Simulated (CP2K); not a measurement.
# NEXAFS of 2-cyanopyrrole from linear-response TDDFT, part 3 of 3

Where do the core excitations of 2-cyanopyrrole lie (C K edge), and which settings decide that?

CP2K 2026.2; core excitations of 2-cyanopyrrole by linear-response TDDFT with core-valence separation.

So far. Step 2 (Relaxing the start structure): The optimisation converged. Bond lengths (Å): N1–C2 1.169, C2–C3 1.409, C3–C4 1.396, C3–N7 1.388, C4–C5 1.414, C5–C6 1.389, C6–N7 1.370, N–H 1.013, C–H 1.084. Step 4 (GW2X correction, C K edge): Against PBEh(45%) in aug-cc-pVDZ, the leading lines move by +6.37 eV (C2, to 288.67), +5.35 eV (C3, to 288.36), +5.68 eV (C4, to 287.31), +5.79 eV (C5, to 288.13) and +5.61 eV (C6, to 287.98).

## (7) Full TDDFT, C K edge

Level of this step: core excitations by linear-response TDDFT with core-valence separation, all-electron GAPW, PBEh(45%) (CP2K).

Changed: the Tamm–Dancoff approximation dropped. The orbitals of the earlier run with this functional and basis are copied in, so most of the SCF is skipped.

Contents of run.inp:

```
&GLOBAL
  PROJECT mol
  RUN_TYPE ENERGY
  PRINT_LEVEL LOW
  PREFERRED_DIAG_LIBRARY SCALAPACK
&END GLOBAL
&FORCE_EVAL
  &DFT
    BASIS_SET_FILE_NAME EMSL_BASIS_SETS
    POTENTIAL_FILE_NAME POTENTIAL
    AUTO_BASIS RI_XAS MEDIUM
    CHARGE 0
    &MGRID
      CUTOFF 300
      REL_CUTOFF 50
      NGRIDS 5
    &END MGRID
    &QS
      METHOD GAPW
    &END QS
    &POISSON
      PERIODIC NONE
      PSOLVER WAVELET
    &END POISSON
    &SCF
      SCF_GUESS RESTART
      EPS_SCF 1.0E-07
      MAX_SCF 60
    &END SCF
    &XC
      &XC_FUNCTIONAL
        &HYB_GGA_XC_PBEH
          _BETA 0.45
        &END HYB_GGA_XC_PBEH
      &END XC_FUNCTIONAL
      &HF
        FRACTION 0.45
        &MEMORY
          MAX_MEMORY 4800
        &END MEMORY
      &END HF
    &END XC
    &XAS_TDP
      &DONOR_STATES
        DEFINE_EXCITED BY_INDEX
        ATOM_LIST 2 3 4 5 6
        STATE_TYPES 1s 1s 1s 1s 1s
        N_SEARCH 7
        LOCALIZE
      &END DONOR_STATES
      TAMM_DANCOFF F
      N_EXCITED 30
      GRID C 150 200
      &KERNEL
        RI_REGION 3
        &XC_FUNCTIONAL
          &HYB_GGA_XC_PBEH
            _BETA 0.45
          &END HYB_GGA_XC_PBEH
        &END XC_FUNCTIONAL
        &EXACT_EXCHANGE
          FRACTION 0.45
        &END EXACT_EXCHANGE
      &END KERNEL
    &END XAS_TDP
    &LOCALIZE
    &END LOCALIZE
  &END DFT
  &SUBSYS
    &CELL
      ABC 14 14 14
      PERIODIC NONE
    &END CELL
    &TOPOLOGY
      &CENTER_COORDINATES
      &END CENTER_COORDINATES
    &END TOPOLOGY
    &COORD
      N     3.341789   -0.448412    0.312332
      C     2.194815   -0.252581    0.196070
      C     0.810377   -0.026118    0.060290
      C     0.088908    1.162860   -0.057582
      C    -1.279932    0.817901   -0.146480
      C    -1.371312   -0.566615   -0.083077
      N    -0.103625   -1.070228    0.041398
      H     0.525243    2.154823   -0.075677
      H    -2.116016    1.500957   -0.245548
      H    -2.233481   -1.222413   -0.116670
      H     0.143235   -2.050174    0.114943
    &END COORD
    &KIND N
      BASIS_SET aug-cc-pVDZ
      POTENTIAL ALL
    &END KIND
    &KIND C
      BASIS_SET aug-cc-pVDZ
      POTENTIAL ALL
    &END KIND
    &KIND H
      BASIS_SET aug-cc-pVDZ
      POTENTIAL ALL
    &END KIND
  &END SUBSYS
&END FORCE_EVAL
```

Started as:

```sh
> OMP_NUM_THREADS=2 cp2k.psmp -i run.inp -o run.out
```

Numbers of over 12 decimals in the logs are rounded to 6 here.

What it wrote:

```text
 [... SCF ...]
 Total energy:                                              -302.118445
 [...]
  # Start of calculations for donor state of type 1s for atom   4 of kind C
    The following localized MO(s) have been associated with the donor state(s)
    based on the overlap with the components of a minimal STO basis:
                                             Spin   MO index     overlap(sum)
                                                1          6          0.97847
[...]
Mulliken population analysis retricted to the associated MO(s) yields:
                                                  Spin  MO index     charge
                                                     1         3      0.986
    Calculations done:
    First singlet XAS excitation energy (eV):                283.006006
  !===========================================================================!
  !     End of TDDFPT driven X-rays absorption spectroscopy calculations      !
  !===========================================================================!
 ENERGY| Total FORCE_EVAL ( QS ) energy [hartree]           -302.118445
```

The job ended after 46 s (2 threads of Arm Neoverse V1, shared host; peak memory 2.3 GiB; 83 s of CPU time).

Against PBEh(45%) in aug-cc-pVDZ, the leading lines move by -0.01 eV (C2, to 282.29), 0.00 eV (C3, to 283.01), 0.00 eV (C4, to 281.63), 0.00 eV (C5, to 282.34) and 0.00 eV (C6, to 282.37).

## (8) A changed run, C K edge

In this try the input is made faulty on purpose, to show what that does.

Contents of run.inp:

```
&GLOBAL
  PROJECT mol
  RUN_TYPE ENERGY
  PRINT_LEVEL LOW
  PREFERRED_DIAG_LIBRARY SCALAPACK
&END GLOBAL
&FORCE_EVAL
  &DFT
    BASIS_SET_FILE_NAME EMSL_BASIS_SETS
    POTENTIAL_FILE_NAME POTENTIAL
    AUTO_BASIS RI_XAS MEDIUM
    CHARGE 0
    &MGRID
      CUTOFF 60
      REL_CUTOFF 50
      NGRIDS 5
    &END MGRID
    &QS
      METHOD GAPW
    &END QS
    &POISSON
      PERIODIC NONE
      PSOLVER WAVELET
    &END POISSON
    &SCF
      SCF_GUESS ATOMIC
      EPS_SCF 1.0E-07
      MAX_SCF 60
    &END SCF
    &XC
      &XC_FUNCTIONAL
        &HYB_GGA_XC_PBEH
          _BETA 0.45
        &END HYB_GGA_XC_PBEH
      &END XC_FUNCTIONAL
      &HF
        FRACTION 0.45
        &MEMORY
          MAX_MEMORY 4800
        &END MEMORY
      &END HF
    &END XC
    &XAS_TDP
      &DONOR_STATES
        DEFINE_EXCITED BY_INDEX
        ATOM_LIST 2 3 4 5 6
        STATE_TYPES 1s 1s 1s 1s 1s
        N_SEARCH 7
        LOCALIZE
      &END DONOR_STATES
      TAMM_DANCOFF T
      N_EXCITED 30
      GRID C 150 200
      &KERNEL
        RI_REGION 3
        &XC_FUNCTIONAL
          &HYB_GGA_XC_PBEH
            _BETA 0.45
          &END HYB_GGA_XC_PBEH
        &END XC_FUNCTIONAL
        &EXACT_EXCHANGE
          FRACTION 0.45
        &END EXACT_EXCHANGE
      &END KERNEL
    &END XAS_TDP
    &LOCALIZE
    &END LOCALIZE
  &END DFT
  &SUBSYS
    &CELL
      ABC 14 14 14
      PERIODIC NONE
    &END CELL
    &TOPOLOGY
      &CENTER_COORDINATES
      &END CENTER_COORDINATES
    &END TOPOLOGY
    &COORD
      N     3.341789   -0.448412    0.312332
      C     2.194815   -0.252581    0.196070
      C     0.810377   -0.026118    0.060290
      C     0.088908    1.162860   -0.057582
      C    -1.279932    0.817901   -0.146480
      C    -1.371312   -0.566615   -0.083077
      N    -0.103625   -1.070228    0.041398
      H     0.525243    2.154823   -0.075677
      H    -2.116016    1.500957   -0.245548
      H    -2.233481   -1.222413   -0.116670
      H     0.143235   -2.050174    0.114943
    &END COORD
    &KIND N
      BASIS_SET aug-cc-pVDZ
      POTENTIAL ALL
    &END KIND
    &KIND C
      BASIS_SET aug-cc-pVDZ
      POTENTIAL ALL
    &END KIND
    &KIND H
      BASIS_SET aug-cc-pVDZ
      POTENTIAL ALL
    &END KIND
  &END SUBSYS
&END FORCE_EVAL
```

What it wrote:

```text
 [... SCF ...]
 Total energy:                                              -303.470649
 [...]
  # Start of calculations for donor state of type 1s for atom   4 of kind C
    The following localized MO(s) have been associated with the donor state(s)
    based on the overlap with the components of a minimal STO basis:
                                             Spin   MO index     overlap(sum)
                                                1          7          0.96408
[...]
Mulliken population analysis retricted to the associated MO(s) yields:
                                                  Spin  MO index     charge
                                                     1         5      0.988
    Calculations done:
    First singlet XAS excitation energy (eV):                281.545870
  !===========================================================================!
  !     End of TDDFPT driven X-rays absorption spectroscopy calculations      !
  !===========================================================================!
 ENERGY| Total FORCE_EVAL ( QS ) energy [hartree]           -303.470649
```

It took 72 s on 2 threads; peak memory 1.5 GiB; 2.2 min of CPU time.

The input has a fault: the plane-wave cutoff is far too low. Against PBEh(45%) in aug-cc-pVDZ, the leading lines move by -3.87 eV (C2, to 278.43), -1.46 eV (C3, to 281.55), -5.64 eV (C4, to 275.99), +2.68 eV (C5, to 285.02) and +1.24 eV (C6, to 283.61); the strength of C2's goes from 0.0930 to 0.0522. The next line of C2 over the strength cut lies 0.16 eV higher, against 4.09.

| atom | energy (eV) | states | strength, one atom |
| --- | --- | --- | --- |
| C2 (bonded to C and N) | 278.43 | 1 | 0.0522 |
|  | 278.59 | 1 | 0.0389 |
|  | 282.70 | 1 | 0.0160 |
|  | 283.48 | 1 | 0.0026 |
| C3 (bonded to 2 C and N) | 281.55 | 1 | 0.0347 |
|  | 283.65 | 1 | 0.0091 |
|  | 284.48 | 1 | 0.0033 |
|  | 285.52 | 1 | 0.0026 |
| C4 (bonded to 2 C and H) | 275.99 | 1 | 0.0480 |
|  | 278.70 | 1 | 0.0059 |
|  | 278.92 | 1 | 0.0067 |
|  | 279.30 | 1 | 0.0032 |
| C5 (bonded to 2 C and H) | 285.02 | 1 | 0.0494 |
|  | 286.07 | 1 | 0.0040 |
|  | 286.94 | 1 | 0.0092 |
|  | 287.66 | 1 | 0.0031 |
| C6 (bonded to C, N and H) | 283.61 | 1 | 0.0519 |
|  | 286.21 | 1 | 0.0107 |
|  | 286.81 | 1 | 0.0039 |
|  | 287.09 | 1 | 0.0043 |

## (9) The C K edge level by level

| level | exact exchange (%) | C2 (eV) | C3 (eV) | C4 (eV) | C5 (eV) | C6 (eV) |
| --- | --- | --- | --- | --- | --- | --- |
| PBEh(45%) | 45 | 282.30 | 283.01 | 281.63 | 282.34 | 282.37 |
| PBEh(60%) | 60 | 286.17 | 287.22 | 285.69 | 286.37 | 286.35 |
| PBEh(45%) + GW2X | 45 | 288.67 | 288.36 | 287.31 | 288.13 | 287.98 |

Leading lines.

## (10) What came out

| Property | Result |
| --- | --- |
| C 1s ionisation energy, PBEh(45%) + GW2X | C2 293.72, C3 293.28, C4 292.27, C5 292.11 and C6 293.11 eV |
| C K edge, leading lines, PBEh(45%) + GW2X | C2 288.67 eV, C3 288.36 eV, C4 287.31 eV, C5 288.13 eV and C6 287.98 eV |

What this shows: At the C K edge the leading line of C2 moves from 282.3 eV (PBEh(45%)) to 286.2 eV (PBEh(60%)); with GW2X it lies at 288.7 eV (PBEh(45%)). At PBEh(45%) + GW2X the leading lines run from C4 (bonded to 2 C and H) to C2 (bonded to C and N) over 1.36 eV. Lines are vertical, at one geometry, with no vibrational structure. GW2X ionisation energies and lines can be off by 1 to 2 eV either way, and a good line position may hide errors that cancel. These values hold no scalar relativity, about 0.1 eV for C 1s. Rydberg lines, and the discretised continuum above threshold, depend on the basis and the box.

[Banner, clock and machine lines of the logs are left out without a mark of their own.]

[Logs are printed without paths, hosts, clocks, repeated set-up lines and the standing remarks that a program may print on its own settings, such as how far it seeks lower states.]

[Hosts, paths, dates, database ids (printed as entryN), source tags and the programs' standing remarks are cut or masked in the printed files.]
